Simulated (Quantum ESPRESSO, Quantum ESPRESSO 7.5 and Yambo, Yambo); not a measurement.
**A GW chain in Yambo: PbO2 (1T monolayer)**

Wanted: ground state, empty states, screening and self-energy for PbO2 (1T monolayer).

Main program and level: Quantum ESPRESSO 7.5 and Yambo 5.3.0; PBE and many-body steps on it, plane waves.

Report form: the programs' logs are mostly left out.

## 1. The structure

The cell holds 3 atoms: 1 Pb and 2 O. Its edges and angles: a = 3.418 Å, b = 3.418 Å, c = 14.000 Å, α = 90.0°, β = 90.0°, γ = 120.0°. Vacuum lies along c.

The structure was relaxed with PBE. The runs that relaxed it are not among those shown. Spin-orbit coupling is left out unless a step names it.

## 2. Ground state

This step: Quantum ESPRESSO 7.5; DFT, PBE, plane waves, norm-conserving pseudopotentials.

The ground-state density comes first.

pw.in reads:

```
&control
  calculation = 'scf'
  prefix = 'x'
  outdir = 'o'
  pseudo_dir = 'pseudo'
/
&system
  ibrav = 0
  nat = 3
  ntyp = 2
  ecutwfc = 72.0
  nbnd = 18
  force_symmorphic = .true.
/
&electrons
  conv_thr = 1e-10
  electron_maxstep = 80
  mixing_beta = 0.5
/
ATOMIC_SPECIES
  Pb 207.2 Pb.upf
  O 15.999 O.upf
CELL_PARAMETERS angstrom
  3.4177735465 -0.0000000001 0.0000000000
  -1.7088867731 2.9598787157 0.0000000000
  0.0000000000 0.0000000000 14.0000000000
ATOMIC_POSITIONS crystal
  Pb 0.0000000000 0.0000000000 0.5000000000
  O 0.3333333333 0.6666666667 0.5761569020
  O 0.6666666667 0.3333333333 0.4238430980
K_POINTS automatic
  12 12 1 0 0 0
```

Launch:

```bash
$ OMP_NUM_THREADS=1 mpirun -n 4 pw.x -nk 4 -in pw.in > pw.out
```

Run time: 13 s. Hardware: 4 MPI ranks of Arm Neoverse V2, shared host; peak memory 0.44 GiB; 52 s of CPU time.

Numbers from this step:

```yaml
total_energy: -2812.8616 eV
gap: 1.241 eV
k_of_the_valence_top: 0.25, 0.25, 0
k_of_the_conduction_bottom: 0, 0, 0
least_direct_gap: 1.604 eV
```

The gap is indirect, with the least direct gap 0.36 eV higher.

## 3. Bands along the symmetry lines

Levels along a band path, at the cheap level, show where the edges lie and whether the meshes to come will hold them.

pw.in reads:

```
&control
  calculation = 'bands'
  prefix = 'x'
  outdir = 'o'
  pseudo_dir = 'pseudo'
/
&system
  ibrav = 0
  nat = 3
  ntyp = 2
  ecutwfc = 72.0
  nbnd = 19
  force_symmorphic = .true.
/
&electrons
  conv_thr = 1e-9
  electron_maxstep = 80
  diago_full_acc = .true.
  diago_thr_init = 5e-6
/
ATOMIC_SPECIES
  Pb 207.2 Pb.upf
  O 15.999 O.upf
CELL_PARAMETERS angstrom
  3.4177735465 -0.0000000001 0.0000000000
  -1.7088867731 2.9598787157 0.0000000000
  0.0000000000 0.0000000000 14.0000000000
ATOMIC_POSITIONS crystal
  Pb 0.0000000000 0.0000000000 0.5000000000
  O 0.3333333333 0.6666666667 0.5761569020
  O 0.6666666667 0.3333333333 0.4238430980
K_POINTS crystal
  25
  0.00000000 0.00000000 0.00000000 1
  0.06250000 0.00000000 0.00000000 1
  0.12500000 0.00000000 0.00000000 1
  0.18750000 0.00000000 0.00000000 1
  0.25000000 0.00000000 0.00000000 1
  0.31250000 0.00000000 0.00000000 1
  0.37500000 0.00000000 0.00000000 1
  0.43750000 0.00000000 0.00000000 1
  0.50000000 0.00000000 0.00000000 1
  0.47916667 0.04166667 0.00000000 1
  0.45833333 0.08333333 0.00000000 1
  0.43750000 0.12500000 0.00000000 1
  0.41666666 0.16666666 0.00000000 1
  0.39583333 0.20833333 0.00000000 1
  0.37500000 0.25000000 0.00000000 1
  0.35416666 0.29166666 0.00000000 1
  0.33333333 0.33333333 0.00000000 1
  0.29166666 0.29166666 0.00000000 1
  0.25000000 0.25000000 0.00000000 1
  0.20833333 0.20833333 0.00000000 1
  0.16666666 0.16666666 0.00000000 1
  0.12500000 0.12500000 0.00000000 1
  0.08333333 0.08333333 0.00000000 1
  0.04166667 0.04166667 0.00000000 1
  0.00000000 0.00000000 0.00000000 1
```

It took 6.9 s on 4 MPI ranks; peak memory 0.34 GiB; 27 s of CPU time.

This step gave:

```yaml
gap: 1.241 eV
k_of_the_valence_top: 0.25, 0.25, 0
k_of_the_conduction_bottom: 0, 0, 0
least_direct_gap: 1.604 eV
```

The gap is 1.241 eV, as in the run before at this level.

Electronic bands along the path, in eV, zero at the top of the highest filled band:

```
  point  band 10  band 11  band 12  band 13  band 14  band 15  band 16  band 17
      Γ    -1.13    -0.49    -0.36    -0.36     1.24     5.15     7.53     8.14
halfway    -1.85    -0.97    -0.25    -0.20     2.58     6.43     8.01     8.89
      M    -2.49    -1.07    -0.18    -0.03     3.16     6.69     9.22    10.88
halfway    -2.73    -1.51    -0.22     0.00     3.43     7.49     9.17    10.40
      K    -2.90    -2.19    -0.09    -0.09     3.68     8.84     9.12     9.12
halfway    -2.04    -1.01    -0.40    -0.13     2.84     7.00     7.85     9.11
      Γ    -1.13    -0.49    -0.36    -0.36     1.24     5.15     7.53     8.14
```

## 4. Empty states on the mesh, 9×9×1 mesh, 126 bands

The sums over transitions need many empty states on a uniform mesh; this step solves for them.

pw.in reads:

```
&control
  calculation = 'nscf'
  prefix = 'x'
  outdir = 'o'
  pseudo_dir = 'pseudo'
/
&system
  ibrav = 0
  nat = 3
  ntyp = 2
  ecutwfc = 72.0
  nbnd = 126
  force_symmorphic = .true.
/
&electrons
  conv_thr = 1e-9
  electron_maxstep = 80
  diago_full_acc = .true.
  diago_thr_init = 5e-6
/
ATOMIC_SPECIES
  Pb 207.2 Pb.upf
  O 15.999 O.upf
CELL_PARAMETERS angstrom
  3.4177735465 -0.0000000001 0.0000000000
  -1.7088867731 2.9598787157 0.0000000000
  0.0000000000 0.0000000000 14.0000000000
ATOMIC_POSITIONS crystal
  Pb 0.0000000000 0.0000000000 0.5000000000
  O 0.3333333333 0.6666666667 0.5761569020
  O 0.6666666667 0.3333333333 0.4238430980
K_POINTS automatic
  9 9 1 0 0 0
```

Wall time 29 s (4 MPI ranks); peak memory 0.68 GiB.

Numbers from this step:

* gap: 1.245 eV
* k of the valence top: 0.2222, 0.3333, 0
* k of the conduction bottom: 0, 0, 0
* least direct gap: 1.604 eV
* k points computed: 12
* lowest point of the top converged band, above the valence top: 51.6768 eV

On this mesh the gap is 1.245 eV.

## 5. Conversion and set-up

This step: Yambo 5.3.0; conversion and set-up on PBE, plane waves, norm-conserving pseudopotentials.

The states are converted to the many-body program's format and the q mesh is built.

Launch:

```bash
$ (cd o/x.save; p2y > p2y.log; mv SAVE ../..); yambo > setup.log
```

## 6. Screening and self-energy, 9×9×1 mesh, 126 bands, screening to 108.8 eV

Now the one-shot GW correction: screening in the RPA, then the self-energy of the levels asked for.

This step: G0W0 on PBE, plane waves, norm-conserving pseudopotentials.

gw3.in reads:

```
HF_and_locXC
gw0
dyson
ppa
em1d
rim_cut
rim_w
RandQpts= 3000000
RandGvec= 100 RL
CUTGeo= "slab z"
RandGvecW= 9 RL
EXXRLvcs= 72 Ry
VXCRLvcs= 288 Ry
Chimod= "HARTREE"
% BndsRnXp
 1 | 126 |
%
NGsBlkXp= 8 Ry
% LongDrXp
 1 | 1 | 0 |
%
% GbndRnge
 1 | 126 |
%
DysSolver= "n"
ExtendOut
PPAPntXp= 27.21138 eV
% QPkrange
 11 | 11 | 12 | 15 |
 1 | 1 | 12 | 15 |
%
```

Launch:

```bash
$ OMP_NUM_THREADS=1 mpirun -n 4 yambo -F gw3.in -J gw3 -C gw3 > gw3.log
```

This step gave:

| Property | Result |
| --- | --- |
| G0W0 gap on the points computed | 2.590 eV |
| starting gap on the mesh | 1.245 eV |
| k of the valence top | 0.2222, 0.3333, 0 |
| k of the conduction bottom | 0, 0, 0 |
| least direct G0W0 gap on the computed points | 2.677 eV |
| Z at the valence top | 0.7312 |
| Z at the conduction bottom | 0.7773 |

The gap on the mesh goes from 1.24 eV to 2.59 eV, a correction of +1.35 eV.

Limits: finite bands, cutoff and mesh; exchange with frozen shells missing; no spin-orbit coupling. v1 is the top filled band, c1 the lowest empty one. The levels before and after the correction (eV, zero at the valence-band top of each column):

```
           conduction bottom  valence top
Kohn-Sham               1.24         0.00
     G0W0               2.59         0.00
```

```
                        level  energy (eV)
Kohn-Sham             Γ v2-v1       -0.360
Kohn-Sham                Γ c1        1.245
Kohn-Sham                Γ c2        5.158
Kohn-Sham  (0.222 0.333 0) v2       -0.215
Kohn-Sham  (0.222 0.333 0) v1        0.000
Kohn-Sham  (0.222 0.333 0) c1        3.534
Kohn-Sham  (0.222 0.333 0) c2        7.975
     G0W0             Γ v2-v1       -0.086
     G0W0                Γ c1        2.590
     G0W0                Γ c2        5.946
     G0W0  (0.222 0.333 0) v2       -0.193
     G0W0  (0.222 0.333 0) v1        0.000
     G0W0  (0.222 0.333 0) c1        5.355
     G0W0  (0.222 0.333 0) c2        9.153
```

## 7. Where the time went

Times are wall times on the hardware named with each run, good to a factor of about two.

```
                          step     time  memory (GiB)
                  ground state     13 s          0.44
bands along the symmetry lines    6.9 s          0.34
      empty states on the mesh     29 s          0.68
```

## 8. Results

| Quantity | Value |
| --- | --- |
| PBE gap | 1.24 eV, indirect |
| G0W0 gap on the mesh | 2.59 eV |
| GW settings | 9×9×1 mesh, 126 bands, screening to 108.8 eV, Godby-Needs plasmon pole |
| known limits | not at the basis limit; exchange with frozen shells missing; no spin-orbit coupling |

In words: G0W0 moves the gap on the mesh from 1.24 eV to 2.59 eV (+1.35 eV), with Z of 0.73 and 0.78 at the edges. Only 2 of the mesh's irreducible points were corrected, so a valley elsewhere could overtake. The dearest step here is «screening and self-energy». Bands and cutoff are finite, so the gap is not at the basis limit. The miss can reach some tenths of an eV and take either sign; the mesh is an error of its own. In the G0W0 run levels were corrected at 2 k points alone, so a gap called «on the mesh» is the least over those, and an edge elsewhere would be missed. Where an edge is built on 6p states of lead, bismuth or thallium, scalar-relativistic gaps usually stand too wide, by a few tenths to over one eV. The norm-conserving file of at least one element keeps a d shell over frozen s and p shells of the same row. Exchange with those shells is missing from the self-energy, an error of 0.3 to 0.9 eV in cases checked, whose sign depends on which edge lies on those atoms. The many-body steps are scalar-relativistic: spin-orbit coupling is not in them.

[Paths, hosts, dates, memory and timing lines, banners, echoed tables and standing remarks are left out of the program output.]

[Logs are printed without paths, hosts, clocks, repeated set-up lines and the standing remarks that a program may print on its own settings, such as how far it seeks lower states.]

[Runs of the session that timed out or met a known fault of the program may be left out.]

[Hosts, paths, dates, database ids (printed as entryN), source tags and the programs' standing remarks are cut or masked in the printed files.]
